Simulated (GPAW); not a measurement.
## 2H-CrSTe monolayer: work function by functional and basis

The cell holds 3 atoms: 1 Te, 1 Cr and 1 S. Cell: a = 3.270 Å, b = 3.270 Å, c = 17.176 Å, α = 90.0°, β = 90.0°, γ = 120.0°. Vacuum lies along c.

* method: GPAW, PAW setups; slab in vacuum (and 2 further levels or steps)
* program: GPAW 26.7.0
* settings of one run: mode pw, cutoff 400 eV, PBE, k mesh (9, 9), fermi-dirac smearing, smearing width 0.05 eV, nbands 160, dipole on, probe 4.8 Å, vac 7 Å
* cost: 10 runs, 3.7 min in all on 1 thread of AMD EPYC 9R14 (Zen 4), shared host (the runs of this entry)
* notes: This run has no spin polarisation, although Cr can carry a moment. The relaxation of atoms and cell ran in a fully periodic cell without the dipole layer, so the atoms of this polar layer felt a small spurious field. The runs had no spin polarisation, so a magnetic state, which thin layers of d-metal atoms can have, wasn’t tested. The layer’s cell and atoms come from the relaxation; spin-orbit coupling and temperature are left out.
* work function, upper and lower face: 5.640 and 4.063 eV
* dipole along the normal: -0.0808 e Å

With plane waves and PBE the work function is 5.64 eV on the upper face and 4.06 eV on the lower. The two faces differ by 1.6 eV, the step that the slab's dipole makes (e p/(ε0 A) gives 1.6 eV), so the dipole layer is needed.

[Hosts, paths, dates, database ids (printed as entryN), source tags and the programs' standing remarks are cut or masked in the printed files.]
